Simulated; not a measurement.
# Ba8Si5Sn3 (Sn on 38 % of the Si sites, one arrangement): unfolded bands, part 2 of 3

Wanted: the spectral function A(k,E) of Ba8Si5Sn3 (Sn on 38 % of the Si sites, one arrangement) along the parent's path. Spin–orbit coupling is left out of the bands unless a step names it.

DFT, PBE, plane-wave PAW, default files, scalar-relativistic.

So far: Set-up; Relaxing the atoms.

The structure was built from a prototype and need not be the compound's stable phase.

**3. Unfolding onto the small cell**

The supercell folds the bands of 4 small cells together. Projecting each state on the small cell's wave vectors undoes that and gives the initial-state part of what angle-resolved photoemission maps, without matrix elements.

File input.yaml:

```yaml
crystal:
  lattice:
    - [-2.566875, 6.06875, -4.325625]
    - [-2.566875, 6.06875, 4.325625]
    - [7.700625, 6.06875, 0.0]
  atoms:
    - { symbol: Ba, position: [0.5259155947, 0.7667154158, 0.4226019812] }
    - { symbol: Ba, position: [0.7653948853, 0.0282682132, 0.9388278244] }
    - { symbol: Ba, position: [0.0202062628, 0.2834496758, 0.4282265795] }
    - { symbol: Ba, position: [0.2700416843, 0.5115521798, 0.9342558769] }
    - { symbol: Ba, position: [0.7313215663, 0.4791688718, 0.0715410141] }
    - { symbol: Ba, position: [0.9896701945, 0.7121146709, 0.5638263596] }
    - { symbol: Ba, position: [0.2288916193, 0.9789453443, 0.0723737739] }
    - { symbol: Ba, position: [0.4712640096, 0.2427864246, 0.57100797] }
    - { symbol: Si, position: [0.2961585526, 0.5428546071, 0.2741179414] }
    - { symbol: Sn, position: [0.5649738023, 0.7963076364, 0.7827400578] }
    - { symbol: Sn, position: [0.7969319523, 0.0506830513, 0.2893221559] }
    - { symbol: Si, position: [0.0315386935, 0.3048814255, 0.7832183537] }
    - { symbol: Si, position: [0.9700943668, 0.6920722524, 0.2149547201] }
    - { symbol: Sn, position: [0.1860163626, 0.9523940989, 0.7127879207] }
    - { symbol: Si, position: [0.4384281559, 0.2163022638, 0.2200852063] }
    - { symbol: Si, position: [0.7131522973, 0.4415038683, 0.7201122645] }
kpoints:
  mp_grid: { grid: [4, 4, 4] }
scf:
  occupations: { method: fermi_dirac, width: 0.05 }
  n_extra_bands: 27
hamiltonian:
  xc: pbe
  pseudopotentials: { kind: paw }
output:
  forces: true
  stress: true
  efg: { contact_densities: true }
  dos:
    projected: true
    de: 0.05
    e_range: [-30, 12]
    method: { smearing: { sigma: 0.1, scheme: gaussian } }
  eigenstates:
    kpoints:
      - [0.0, 0.0, 0.0]
      - [0.08333333, 0.08333333, 0.08333333]
      - [0.16666667, 0.16666667, 0.16666667]
      - [0.25, 0.25, 0.25]
      - [0.33333333, 0.33333333, 0.33333333]
      - [0.41666667, 0.41666667, 0.41666667]
      # [... 36 more points ...]
      - [-0.0342125, -0.0342125, -0.3973625]
      - [0.0, 0.0, 0.5]
    e_range: [-9.0, 4.0]
    unfold: { supercell_matrix: [[-1, 0, -1], [-1, 0, 1], [1, 2, 0]] }
```

On the command line:

```bash
dft run input.yaml --threads 4 --pin off --max-ram 12288MiB --backend cpu --events-out ev --progress --plain --runs-dir out
```

Numbers of over 12 decimals in the logs are rounded to 6 here.

The program printed:

```text
[...]
Sn, Ba: output.efg is read without spin–orbit coupling, which moves field gradients at and beside such atoms by some per cent and up to a factor of two; PAW files take it under magnetization.noncollinear and magnetization.spin_orbit
[...]
Crystal: 16 atoms, lattice volume = 539.067 Å³
Basis set: ecut = 420 eV, 10557 PW (Γ), exchange–correlation on 108×108×144 points (8 copies of the dense FFT grid, shifted against one another)
Bands: 98, of which v1, the nominal top of the filled ones, is band 71 counted from 1 (70 counted from 0)
Symmetry: 1 space group operations
[...]
k-points: 36 of 64 (time reversal used)
[...]
SCF iter   1: F=—  HF=-68856.262898 eV  |F-HF|=—  |Δ(HF+E_count)|=         —  Δρ=1.67e-3  dr2=3.00e-2  ethr=1.77e-3  ⟨swp⟩=11.1  Hψ=20698  notcnv=0  defer=206
[...]
SCF iter   8: F=-68856.257513 eV  HF=-68856.257513 eV  |F-HF|=1.14e-8  |Δ(HF+E_count)|=   5.57e-8  Δρ=1.55e-6  dr2=2.50e-8  ethr=7.04e-11  ⟨swp⟩=13.4  Hψ=20344  notcnv=0
SCF 1 converged in 8 iterations: F = -68856.257513 eV  dr2 = 2.50e-8
[...]
NSCF: frozen V_eff on 44 k-points
SCF converged after 8 iterations
Free energy (F): -68856.257513 eV
[...]
Internal energy: -68856.214826 eV  (E = F + TS)
E sigma→0 (E₀):  -68856.236169 eV
Entropy (-TS):   -0.042687 eV (-2.668 meV/atom)
Fermi energy:    8.612500 eV
[...]
--- Forces (eV/Å), atoms counted from 1 ---
  atom   1  Ba    -0.00138683    -0.00172103    -0.00354190
  atom   2  Ba     0.00525887    -0.00695105    -0.00253063
  atom   3  Ba    -0.00909862    -0.00409890    -0.00096577
  atom   4  Ba    -0.00407829    -0.00225430    -0.00254603
  atom   5  Ba     0.00534792     0.00499790    -0.00309957
  atom   6  Ba     0.00420537     0.00773159     0.00096038
  atom   7  Ba    -0.00164718     0.00510517     0.00399487
  atom   8  Ba     0.00033365    -0.00269803     0.00767627
  atom   9  Si    -0.00260482    -0.00595285     0.00009424
  atom  10  Sn    -0.00396331    -0.03523772    -0.00189180
  atom  11  Sn     0.00248868    -0.01267060    -0.01784539
  atom  12  Si    -0.00298814    -0.00170177    -0.00508573
  atom  13  Si    -0.00003374     0.00491554     0.00703053
  atom  14  Sn     0.00040577     0.03434387     0.00686775
  atom  15  Si     0.00900606     0.01152067     0.01017509
  atom  16  Si    -0.00126136     0.00465337     0.00070526
  max |Σ_I F_I| component: 1.81e-5 eV/Å
--- Stress (GPa, compression-positive) ---
        1.173776       0.005872      -0.026529
        0.005872       1.184787       0.017021
       -0.026529       0.017021       1.229129
  P = ⅓ Tr σ = 1.1959 GPa (11.959 kbar)
--- PAW observables at the nuclei: V_zz in 10²¹ V/m², potentials from the cell's mean, atoms counted from 1 ---
  atom   1  Ba V_zz =    +1.959004   η = 0.5425   by run symmetry: allowed
            electrostatic potential = -9622.561904 V   contact ρ = 2065474.251076 e/Å³
  atom   2  Ba V_zz =    +2.453092   η = 0.7393   by run symmetry: allowed
            electrostatic potential = -9622.861703 V   contact ρ = 2065474.640008 e/Å³
  atom   3  Ba V_zz =    +4.993330   η = 0.4712   by run symmetry: allowed
            electrostatic potential = -9622.928276 V   contact ρ = 2065475.042573 e/Å³
  atom   4  Ba V_zz =    +2.388566   η = 0.9879   by run symmetry: allowed
            electrostatic potential = -9622.738779 V   contact ρ = 2065474.215301 e/Å³
  atom   5  Ba V_zz =    +3.132505   η = 0.6451   by run symmetry: allowed
            electrostatic potential = -9622.774523 V   contact ρ = 2065475.271266 e/Å³
  atom   6  Ba V_zz =    +3.511445   η = 0.4665   by run symmetry: allowed
            electrostatic potential = -9622.915902 V   contact ρ = 2065474.677645 e/Å³
  atom   7  Ba V_zz =    -2.163533   η = 0.9837   by run symmetry: allowed
            electrostatic potential = -9622.695438 V   contact ρ = 2065474.976116 e/Å³
  atom   8  Ba V_zz =    -1.458994   η = 0.8605   by run symmetry: allowed
            electrostatic potential = -9622.663179 V   contact ρ = 2065474.094109 e/Å³
  atom   9  Si V_zz =    +3.034263   η = 0.9234   by run symmetry: allowed
            electrostatic potential = -1361.805489 V   contact ρ = 12813.637829 e/Å³
  atom  10  Sn V_zz =   -15.101593   η = 0.7737   by run symmetry: allowed
            electrostatic potential = -8172.367567 V   contact ρ = 1236371.242070 e/Å³
  atom  11  Sn V_zz =   -18.237823   η = 0.8090   by run symmetry: allowed
            electrostatic potential = -8172.356891 V   contact ρ = 1236370.479880 e/Å³
  atom  12  Si V_zz =    +3.185433   η = 0.9287   by run symmetry: allowed
            electrostatic potential = -1361.825904 V   contact ρ = 12814.142793 e/Å³
  atom  13  Si V_zz =    +3.653707   η = 0.9874   by run symmetry: allowed
            electrostatic potential = -1361.796312 V   contact ρ = 12814.382363 e/Å³
  atom  14  Sn V_zz =   -16.181547   η = 0.7582   by run symmetry: allowed
            electrostatic potential = -8172.369940 V   contact ρ = 1236371.836593 e/Å³
  atom  15  Si V_zz =    +3.401902   η = 0.9610   by run symmetry: allowed
            electrostatic potential = -1361.788625 V   contact ρ = 12814.340668 e/Å³
  atom  16  Si V_zz =    +3.137770   η = 0.9045   by run symmetry: allowed
            electrostatic potential = -1361.818805 V   contact ρ = 12814.206087 e/Å³
--- Band table (eV; the first three rows and the last of 36) ---
  k-point 0: bands = [... 67 lower, 7.7077, 7.7319, 7.7650, 8.1255, 9.0975, 9.1077, 9.1780, 9.1900, ... 23 higher]
  k-point 1: bands = [... 67 lower, 7.6850, 7.7455, 7.8631, 8.1630, 9.0737, 9.1584, 9.1994, 9.3371, ... 23 higher]
  k-point 2: bands = [... 67 lower, 7.9036, 7.9657, 7.9857, 8.0390, 8.8130, 9.1074, 9.2221, 9.2300, ... 23 higher]
  k-point 35: bands = [... 67 lower, 7.5002, 7.5298, 7.6980, 8.2399, 8.4975, 8.8700, 8.8782, 8.8901, ... 23 higher]
```

It took 3 min on 4 threads of Arm Neoverse V2, shared host; peak memory 3 GiB; 12 min of CPU time.

Numbers from this step:

```yaml
fermi_energy: 8.612 eV
pressure: 1.196 GPa
zero_of_energy: Fermi level
share_of_occupied_states_in_no_projected_shell: 0.0254 of the occupied states in the window
dos_at_the_fermi_level: 4.992 states/eV/cell
```

A(k,E), total over k along the path and E. Zero: Fermi level.

Ten even steps from '_' (0.0 eV⁻¹) to '@' (6.9 eV⁻¹), each cell a mean:
```
@@##....--::::..__..::::--**%%++++::....______..--____::____
..--##++==**----====::--==--..::__..--====--::--==--____::__
==::..::::--++==::::++++++======::--______..::..__..::__..==
....--==--____..::==----::::::....__________________..--::==
----..__....__..----..____..::::::::__________..::----++##==
____....__::----______..::..__::--..::--======--......______
__....::------______________......::::..____________________
::......____..::..::::----::..____..________..--======--..__
--==--====----::----::....----::::::------==--..________--==
----::::::::--::............----::::----::::--::____________
____________..::....____....__....__..----::::::--====----==
________________....::::________..::..______________________
____________________________________________________________
____________________________________________________________
______________::::::....____________________________________
::::......::..__________..::::::..__________________________
__________________________________..________________________
____________________________________..______________________
______________________________________::::..____....::----==
______________________________________::::::--==--::::..____
__________________________________....______________________
____________::::....::::________....________________________
```
Columns: k along the path (Å⁻¹) from 0 to 3.69 (not evenly spaced); rows upwards: E (eV) from -8.7 to 3.36.

Peaks of A(k,E) at the labelled points: for each region the eleven nearest the zero at most, each over 6 % of that point's highest, and the highest may be left out; weight and spread sum the levels within three half widths or 0.3 eV, so near peaks share levels. Peaks of the spectral function, the first 40 of 74 rows:

```
  point  weight on  E (eV)  A (1/eV)  weight near the peak  rms spread of levels (eV)
      Γ      total   -1.78     6.016                 1.954                      0.127
      Γ      total   -1.56     6.877                 2.644                      0.152
      Γ      total   -1.42     5.516                 1.742                      0.074
      Γ      total   -0.98     1.203                 0.296                       0.06
      Γ      total    -0.9     1.196                 0.296                       0.06
      Γ      total   -0.48     5.271                  0.83                          0
      Γ      total    1.04     6.458                 1.972                      0.118
      Γ      total    1.26     6.149                 1.927                      0.115
      Γ      total       2     5.738                 1.965                      0.143
      Γ      total    2.24      6.26                 1.759                      0.124
      Γ      total    2.96     6.816                 3.707                      0.116
      Y      total   -2.18     0.999                 0.276                      0.119
      Y      total   -1.94     1.126                 1.098                      0.177
      Y      total   -1.68     5.692                 1.669                      0.123
      Y      total   -1.52     4.833                 1.546                       0.09
      Y      total   -1.16     6.749                 1.295                      0.075
      Y      total   -0.38     6.071                 1.873                      0.129
      Y      total   -0.12     6.226                 1.873                      0.129
      Y      total    0.28     0.611                 0.074                      0.015
      Y      total    1.58     6.994                 2.859                      0.117
      Y      total    1.68     7.373                 2.823                       0.11
      Y      total    1.84     6.838                 2.823                       0.11
    C_0      total    -2.2     0.763                 0.922                      0.142
    C_0      total   -1.96     4.847                 0.841                      0.072
    C_0      total    -1.5     1.101                 0.242                      0.091
    C_0      total   -1.32     1.361                 1.156                      0.125
    C_0      total   -1.12     6.613                 2.022                      0.095
    C_0      total   -1.02     6.588                 1.907                      0.075
    C_0      total    0.52     1.345                 0.837                      0.119
    C_0      total     0.8     4.483                 1.928                      0.154
    C_0      total       1     6.498                 1.707                      0.096
    C_0      total    1.54     6.065                 0.992                      0.044
    C_0      total    1.92     5.815                 0.962                      0.068
SIGMA_0      total    -2.2     0.763                 0.922                      0.142
SIGMA_0      total   -1.96     4.847                 0.841                      0.072
SIGMA_0      total    -1.5     1.101                 0.242                      0.091
SIGMA_0      total   -1.32     1.361                 1.156                      0.125
SIGMA_0      total   -1.12     6.613                 2.022                      0.095
SIGMA_0      total   -1.02     6.588                 1.907                      0.075
SIGMA_0      total    0.52     1.345                 0.837                      0.119
```

The DOS has structure finer than the step of the table below, so its rows give means over 1 eV, whole bins alone (the curve runs from -30.0 to 3.12 eV). Peaks (eV: height): total -28.1: 45.9, -20.9: 109, -13.3: 72.8, 2.6: 21.6; Si 3p -2.2: 8.29, -1.2: 8.69, 0.5: 2.39, 2.4: 2.06; Sn 5p -2.5: 3.41, -1.2: 5.40, -0.7: 3.85, 0.5: 1.87; Ba 5d* 0.6: 9.12, 2.6: 15.4; Si 3s -8.6: 5.22, -7.8: 3.12, -7.2: 2.59, -5.3: 2.95.

* holds the states left over by the projection beside any projected weight of its own. Table of DOS by E, zero at the Fermi level; means over each step; 7 of 11 lines; values in states/eV/cell:

| E (eV) | total | Si 3p | Sn 5p | Ba 5d* | Si 3s | Ba 6s | Sn 5s |
| --- | --- | --- | --- | --- | --- | --- | --- |
| -29 | 0.0140 | 1.5e-4 | 1.7e-4 | 0 | 0 | 2.4e-4 | 4.6e-6 |
| -28 | 16.0 | 0.206 | 0.198 | 0 | 0.00540 | 0.275 | 0.00579 |
| -27 | 0 | 0 | 0 | 0 | 0 | 0 | 0 |
| -26 | 0 | 0 | 0 | 0 | 0 | 0 | 0 |
| -25 | 0 | 0 | 0 | 0 | 0 | 0 | 0 |
| -24 | 0 | 0 | 0 | 0 | 0 | 0 | 0 |
| -23 | 0 | 0 | 0 | 0 | 0 | 0 | 0 |
| -22 | 0 | 0 | 0 | 0 | 0 | 0 | 0 |
| -21 | 30.0 | 0.0154 | 0.00596 | 0 | 0.00677 | 0.00651 | 0.00262 |
| -20 | 0.00108 | 0 | 0 | 0 | 0 | 0 | 0 |
| -19 | 0 | 0 | 0 | 0 | 0 | 0 | 0 |
| -18 | 0 | 0 | 0 | 0 | 0 | 0 | 0 |
| -17 | 0 | 0 | 0 | 0 | 0 | 0 | 0 |
| -16 | 0 | 0 | 0 | 0 | 0 | 0 | 0 |
| -15 | 0 | 0 | 0 | 0 | 0 | 0 | 0 |
| -14 | 18.9 | 0.310 | 0.248 | 0 | 0.152 | 0.245 | 0.106 |
| -13 | 29.1 | 0.246 | 0.175 | 0 | 0.0434 | 0.120 | 0.0311 |
| -12 | 0 | 0 | 0 | 0 | 0 | 0 | 0 |
| -11 | 0 | 0 | 0 | 0 | 0 | 0 | 0 |
| -10 | 0 | 0 | 0 | 0 | 0 | 0 | 0 |
| -9 | 2.81 | 0.166 | 0.0858 | 0.0117 | 1.52 | 0.385 | 0.460 |
| -8 | 4.17 | 0.395 | 0.189 | 0.0266 | 1.70 | 0.277 | 1.34 |
| -7 | 2.25 | 0.315 | 0.152 | 0.0264 | 0.867 | 0.0768 | 0.743 |
| -6 | 2.78 | 0.426 | 0.182 | 0.0455 | 0.905 | 0.0602 | 1.10 |
| -5 | 3.95 | 0.586 | 0.364 | 0.0763 | 1.87 | 0.302 | 0.656 |
| -4 | 0.0444 | 0.00827 | 0.00455 | 5.9e-4 | 0.0182 | 0.00256 | 0.00860 |
| -3 | 4.70 | 2.33 | 1.18 | 0.141 | 0.0976 | 0.782 | 0.0645 |
| -2 | 11.5 | 6.06 | 3.15 | 0.679 | 0.252 | 0.927 | 0.158 |
| -1 | 13.0 | 5.80 | 4.04 | 1.69 | 0.206 | 0.890 | 0.110 |
| 0 | 8.19 | 1.80 | 1.27 | 3.85 | 0.197 | 0.881 | 0.108 |
| 1 | 12.2 | 1.72 | 1.14 | 7.46 | 0.355 | 1.29 | 0.205 |
| 2 | 12.8 | 1.35 | 0.859 | 8.54 | 0.422 | 1.37 | 0.204 |

Simulated valence spectra by photon energy, shown to 13 eV, since a deeper line would dwarf them at some energies; the 100 % can be that line's tail at the edge; this run's widths, added to any smearing of the DOS itself: Gaussian 0.6 eV, Lorentzian 0.05 eV plus 0.08 an eV of depth. Intensity against binding energy, zero at the Fermi level; values in % of the maximum within 13 eV:

```csv
binding energy (eV),21.2 eV,40.8 eV,60 eV,1486.7 eV,9251.7 eV
-1.0,1.24,0.660,3.59,0.734,0.526
-0.5,4.27,1.26,4.95,1.07,0.716
0.0,34.0,6.85,16.9,4.01,2.19
0.5,83.8,16.4,43.0,9.80,5.60
1.0,99.8,20.3,60.9,13.3,8.60
1.5,78.8,16.6,54.0,11.6,7.95
2.0,63.5,15.3,56.1,10.4,7.42
2.5,48.3,12.8,50.1,9.02,6.91
3.0,22.0,6.25,25.2,4.89,3.94
3.5,6.75,2.62,11.4,2.48,2.03
4.0,3.24,2.18,9.63,2.38,2.06
4.5,5.55,4.17,16.6,4.59,4.23
5.0,10.3,7.57,28.5,8.24,7.80
5.5,8.98,7.01,26.8,8.11,8.19
6.0,6.56,5.77,22.8,7.25,7.89
6.5,6.26,5.89,23.2,7.37,7.94
7.0,6.23,6.29,24.5,7.88,8.45
7.5,6.48,7.05,27.1,8.90,9.61
8.0,6.97,8.21,30.7,10.1,10.6
8.5,7.14,9.12,33.0,10.4,10.1
9.0,4.52,7.30,25.6,8.21,7.61
9.5,1.86,5.51,18.0,6.21,5.62
10.0,0.894,5.68,16.4,6.31,5.68
10.5,0.549,7.05,17.6,7.67,6.99
11.0,0.385,9.72,20.4,10.4,9.62
11.5,-,14.9,25.7,15.5,14.8
12.0,-,26.2,36.3,26.8,26.1
12.5,-,54.0,60.6,54.4,53.9
```

Maxima picked by a test of local sharpness, so broad peaks and shoulders can be missing; peaks within 0.45 eV of a curve's cut are left out. Valence peaks, by row:

| photon energy (eV) | binding energy (eV) | height (% of the maximum within 13 eV) | main shell | its share (%) |
| --- | --- | --- | --- | --- |
| 21.2 | 5.15 | 10.76 | Sn 5p | 35.93 |
| 21.2 | 1 | 100 | Sn 5p | 45.3 |
| 40.8 | 20.95 | 73.59 | Sn 4d | 98.62 |
| 40.8 | 13.4 | 129.9 | Ba 5p | 98.46 |
| 40.8 | 8.5 | 9.144 | Si 3s | 58.23 |
| 40.8 | 5.15 | 7.929 | Si 3s | 61.83 |
| 40.8 | 1.05 | 20.38 | Si 3p | 38.19 |
| 60 | 27.75 | 43.99 | Sn 4d | 57.94 |
| 60 | 20.95 | 1482 | Sn 4d | 99.9 |
| 60 | 13.45 | 127.1 | Ba 5p | 79.97 |
| 60 | 8.45 | 33.17 | Si 3s | 54.09 |
| 60 | 5.15 | 29.78 | Si 3s | 55.4 |
| 60 | 2.15 | 57.69 | Si 3p | 74.87 |
| 60 | 1.1 | 61.94 | Si 3p | 69.12 |
| 1487 | 28.1 | 30.93 | Ba 5s | 91.53 |
| 1487 | 20.95 | 143.8 | Sn 4d | 98.81 |
| 1487 | 13.4 | 129.7 | Ba 5p | 97.52 |
| 1487 | 8.4 | 10.54 | Si 3s | 42.56 |
| 1487 | 5.2 | 8.715 | Si 3s | 47.4 |
| 1487 | 1.1 | 13.51 | Sn 5p | 48.63 |
| 9252 | 28.1 | 56.39 | Ba 5s | 98.72 |
| 9252 | 20.95 | 21.36 | Sn 4d | 88.48 |
| 9252 | 13.4 | 129.9 | Ba 5p | 98.74 |
| 9252 | 8.05 | 10.65 | Sn 5s | 53.55 |
| 9252 | 1.15 | 8.928 | Sn 5p | 60.06 |

[end of part 2 of 3]

[Logs are printed without paths, hosts, clocks, repeated set-up lines and the standing remarks that a program may print on its own settings, such as how far it seeks lower states.]

[Hosts, paths, dates, database ids (printed as entryN), source tags and the programs' standing remarks are cut or masked in the printed files.]

[Maps of the electrostatic potential energy from the program leave out the sawtooth potential of an applied field or a dipole correction, so their vacuum need not be flat; work functions include it.]
